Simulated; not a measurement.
# Simulated STM of Cu(111)-(2x1)-Tl surface alloy, part 3 of 3

Wanted: filled- and empty-state images of Cu(111)-(2x1)-Tl surface alloy.

Plane-wave DFT, PBE, built-in PAW (the session's first sound run).

So far, work function, upper face (eV): step 2 (relaxing the slab) 3.66; step 3 (band densities for the images) 3.63.

### 5. The same run with other settings

Level of this step: plane-wave DFT, PBE, built-in PAW; Tersoff-Hamann images.

Another changed input: it repeats the earlier run that gave the images with scf.occupations.method from fermi_dirac to methfessel_paxton and scf.occupations.width from 0.05 to 0.01; its output block differs too.

Input file input.yaml:

```yaml
crystal:
  lattice:
    - [5.1053109602, 0.0, 0.0]
    - [1.27632774, 2.2106644929, 0.0]
    - [0.0, 0.0, 23.7607034153]
  atoms:
    - { symbol: Cu, position: [0.0, 0.0, 0.357733517] }
    - { symbol: Cu, position: [0.5, 0.0, 0.357733517] }
    - { symbol: Cu, position: [0.16666667, 0.33333333, 0.4454512262] }
    - { symbol: Cu, position: [0.66666667, 0.33333333, 0.4454512262] }
    - { symbol: Cu, position: [0.3363466366, 0.6636533634, 0.5355387295] }
    - { symbol: Cu, position: [0.8301374774, 0.6698625226, 0.5316834956] }
    - { symbol: Cu, position: [-0.0323383229, 0.0323383229, 0.6168210193] }
    - { symbol: Tl, position: [0.4684717506, 0.0315282494, 0.6684117297] }
kpoints:
  mp_grid: { grid: [12, 30, 1] }
hamiltonian:
  xc: pbe
scf:
  occupations: { method: methfessel_paxton, width: 0.01 }
  convergence: { dr2_threshold: 1.0e-09 }
  n_extra_bands: 18
efield:
  axis: 3
  dipole_correction: true
  ramp_position: 0.97
  ramp_width: 0.06
output:
  band_densities: [{ e_range: [-0.7, 0] }, { e_range: [0, 0.7] }]
  write_potential: true
  write_density: true
  volumetric_format: npy
```

On the command line:

```console
> dft run input.yaml --threads 4 --pin off --max-ram 6144MiB --backend cpu --events-out ev --progress --plain --runs-dir out
```

Numbers of over 12 decimals in the logs are rounded to 6 here.

Output:

```text
[...]
Crystal: 8 atoms, lattice volume = 268.166 Å³
Basis set: ecut = 420 eV, 5317 PW (Γ)
Bands: 91, of which v1, the nominal top of the filled ones, is band 73 counted from 1 (72 counted from 0)
Symmetry: 1 space group operations
k-points: 182 of 360 (time reversal used)
[...]
SCF iter   1: F=—  HF=-57817.982096 eV  |F-HF|=—  |Δ(HF+E_count)|=         —  Δρ=3.30e-3  dr2=2.88e-1  ethr=1.77e-3  p=0.066 e·Å  D=4.43e-2 V/Å  ΔV_dip=-1.05 eV  dr2_dipole=1.32e-1  V_vac-E_F(+/−)=3.68/4.74 eV  ⟨swp⟩=7.9  Hψ=74181  notcnv=0  defer=862
[...]
SCF iter  16: F=-57817.977830 eV  HF=-57817.977830 eV  |F-HF|=8.00e-10  |Δ(HF+E_count)|=  4.37e-11  S|Δr|=    0.00e0  Δρ=5.82e-7  dr2=6.47e-10  ethr=1.00e-12  p=0.076 e·Å  D=5.11e-2 V/Å  ΔV_dip=-1.21 eV  dr2_dipole=1.89e-11  V_vac-E_F(+/−)=3.63/4.85 eV  ⟨swp⟩=1.1  Hψ=40590  notcnv=0
SCF 1 converged in 16 iterations: F = -57817.977830 eV  dr2 = 6.47e-10
[...]
SCF converged after 16 iterations
Stability not checked: this state was not tested for a lower state beside it, because cold or Methfessel-Paxton smearing, or corrected tetrahedra, fill the levels in a way that the test cannot read (fill_not_monotonic; see scf.lower_state_search)
Free energy (F): -57817.977830 eV
[...]
Internal energy: -57817.977802 eV  (E = F + TS)
E sigma→0 (E₀):  -57817.977823 eV
Entropy (-TS):   -0.000027 eV (-0.003 meV/atom)
Fermi energy:    3.808715 eV
Dipole field:    D = 0.051091 V/Å  (p = 0.075715 e·Å, saw-weighted, corrected)
Work function:   Φ+ = 3.6337 eV   Φ− = 4.8476 eV
[...]
--- Band table (eV; the first three rows and the last of 182) ---
  k-point 0: bands = [... 69 lower, 2.2504, 2.3186, 2.5019, 3.0089, 3.2376, 4.1958, 4.7557, 5.0699, ... 14 higher]
  k-point 1: bands = [... 69 lower, 2.2169, 2.2975, 2.4617, 3.0939, 3.2643, 4.1414, 4.7721, 5.0819, ... 14 higher]
  k-point 2: bands = [... 69 lower, 2.2065, 2.2508, 2.3816, 3.2305, 3.3799, 4.0357, 4.8270, 5.1799, ... 14 higher]
  k-point 181: bands = [... 69 lower, 2.8232, 3.7505, 3.8198, 4.7186, 4.8625, 6.3819, 6.9334, 8.4734, ... 14 higher]
--- Band densities, each state counted as filled ---
  window                                       electrons  max residual (eV)  cut levels
  e_range: [-0.7, 0]                            1.977778             3.2e-6           0
  e_range: [0, 0.7]                             1.861111             4.9e-4           0
```

Wall time 4.3 min (4 threads of Arm Neoverse V1, shared host); peak memory 4.1 GiB.

Numbers from this step:

| Property | Result |
| --- | --- |
| work function, lower face | 4.848 eV |
| dipole along the normal | 0.07572 e·Å |
| decay constant at -0.7 V | 1.067 Å⁻¹ |
| step between the vacuum levels | -1.214 eV |

Tip height over the top atom over a1 and a2. Constant current at the density 6.147e-04 e/Å^3, sample bias -0.7 V.

Values in Å, 12 rows by 16 columns, each cell a mean:
```
1.99 2.10 2.26 2.41 2.54 2.64 2.71 2.74 2.74 2.70 2.64 2.53 2.40 2.23 2.07 1.97
1.99 2.11 2.26 2.41 2.53 2.63 2.70 2.73 2.73 2.70 2.64 2.54 2.41 2.25 2.09 1.98
2.00 2.12 2.27 2.41 2.53 2.62 2.68 2.72 2.72 2.69 2.63 2.54 2.41 2.26 2.10 1.99
2.01 2.13 2.28 2.41 2.53 2.62 2.68 2.71 2.71 2.68 2.62 2.53 2.41 2.26 2.11 2.00
2.02 2.14 2.29 2.43 2.54 2.62 2.68 2.70 2.70 2.67 2.61 2.52 2.40 2.26 2.11 2.01
2.03 2.15 2.30 2.44 2.55 2.63 2.68 2.70 2.70 2.66 2.60 2.51 2.39 2.25 2.10 2.01
2.02 2.15 2.31 2.45 2.56 2.64 2.69 2.71 2.70 2.66 2.59 2.49 2.37 2.23 2.09 2.00
2.02 2.15 2.31 2.46 2.57 2.65 2.70 2.72 2.71 2.66 2.59 2.49 2.36 2.22 2.08 1.99
2.01 2.14 2.30 2.45 2.57 2.66 2.71 2.73 2.72 2.67 2.59 2.49 2.36 2.21 2.06 1.98
2.00 2.13 2.30 2.45 2.57 2.66 2.72 2.74 2.73 2.68 2.60 2.49 2.36 2.20 2.06 1.97
1.99 2.12 2.28 2.44 2.57 2.66 2.72 2.75 2.74 2.69 2.62 2.51 2.37 2.21 2.06 1.96
1.98 2.11 2.27 2.43 2.56 2.65 2.72 2.75 2.74 2.70 2.63 2.52 2.38 2.22 2.06 1.96
```
Columns: a1 from 0 to 0.944; rows upwards: a2 from 0 to 0.944.

Tip height over the top atom over a1 and a2. Constant current at the density 9.240e-04 e/Å^3, sample bias +0.7 V.

Ten even steps from '0' (1.80 Å) to '9' (2.79 Å):
```
013568899999865310
013567899999875310
013567899999875310
013567899999875320
013567899998875420
123567899998875421
123567899998865421
124567899998765321
124578899998765321
124578899988765321
124578899998764310
124578999998764310
024578999998764310
024578999998764210
013578999998764210
013578999998764210
013578999998764310
013568999999865310
```
Columns: a1 from 0 to 0.944; rows upwards: a2 from 0 to 0.944.

```tsv
quantity	this run	earlier run	difference
work function, upper face (eV)	3.634	3.634	-9.1e-5
work function, lower face (eV)	4.848	4.840	0.0075
dipole along the normal (e·Å)	0.07572	0.07524	4.8e-4
decay constant at -0.7 V (Å⁻¹)	1.067	1.063	0.0042
corrugation at -0.7 V, setpoint from 2.5 Å (Å)	0.7990	0.8037	-0.0046
decay constant at +0.7 V (Å⁻¹)	1.004	1.004	-2.7e-4
corrugation at +0.7 V, setpoint from 2.5 Å (Å)	1.002	1.002	5.4e-6
```

What moves beyond 0.01 in its unit (for the dipole 0.5 % and 5e-5 e·Å, for corrugations under 0.1 Å a tenth of their size): dipole along the normal (+0.000476 e·Å).

### 6. What came out

```yaml
work_function: 3.63 eV
filled_states_sample_bias_minus_0p2_v_setpoint_the_mean_density_at_2p5_a: corrugation 0.81 Å, highest over Tl
filled_states_sample_bias_minus_0p2_v_setpoint_the_mean_density_at_4_a: corrugation 0.32 Å, highest over Tl
filled_states_sample_bias_minus_0p7_v_setpoint_the_mean_density_at_2p5_a: corrugation 0.80 Å, highest over Tl
filled_states_sample_bias_minus_0p7_v_setpoint_the_mean_density_at_4_a: corrugation 0.36 Å, highest over Tl
filled_states_sample_bias_minus_1p5_v_setpoint_the_mean_density_at_2p5_a: corrugation 0.81 Å, highest over Tl
filled_states_sample_bias_minus_1p5_v_setpoint_the_mean_density_at_4_a: corrugation 0.38 Å, highest over Tl
empty_states_sample_bias_plus_0p2_v_setpoint_the_mean_density_at_2p5_a: corrugation 1.1 Å, highest over Tl
empty_states_sample_bias_plus_0p2_v_setpoint_the_mean_density_at_4_a: corrugation 0.54 Å, highest over Tl
empty_states_sample_bias_plus_0p7_v_setpoint_the_mean_density_at_2p5_a: corrugation 1.0 Å, highest over Tl
empty_states_sample_bias_plus_0p7_v_setpoint_the_mean_density_at_4_a: corrugation 0.44 Å, highest over Tl
empty_states_sample_bias_plus_1p5_v_setpoint_the_mean_density_at_2p5_a: corrugation 1.1 Å, highest over Tl
empty_states_sample_bias_plus_1p5_v_setpoint_the_mean_density_at_4_a: corrugation 0.35 Å, highest over Tl
```

In words: The bright spots lie over Tl in the filled states and over Tl in the empty states, with corrugations from 0.32 to 1.1 Å. Between 3 and 5 Å the density falls as exp(−2κz) with κ from 0.82 to 1.11 Å⁻¹, so the current drops by a factor of 5.2 to 9.1 per ångström. The Tersoff-Hamann model takes an s-wave tip and leaves out forces between tip and sample. Images nearer than 3 Å are at the edge of what it can describe. The in-plane cell was held at the value typed in, not relaxed. Spin-orbit coupling is left out, which matters for the bands of elements this heavy.

[Logs are printed without paths, hosts, clocks, repeated set-up lines and the standing remarks that a program may print on its own settings, such as how far it seeks lower states.]

[Hosts, paths, dates, database ids (printed as entryN), source tags and the programs' standing remarks are cut or masked in the printed files.]
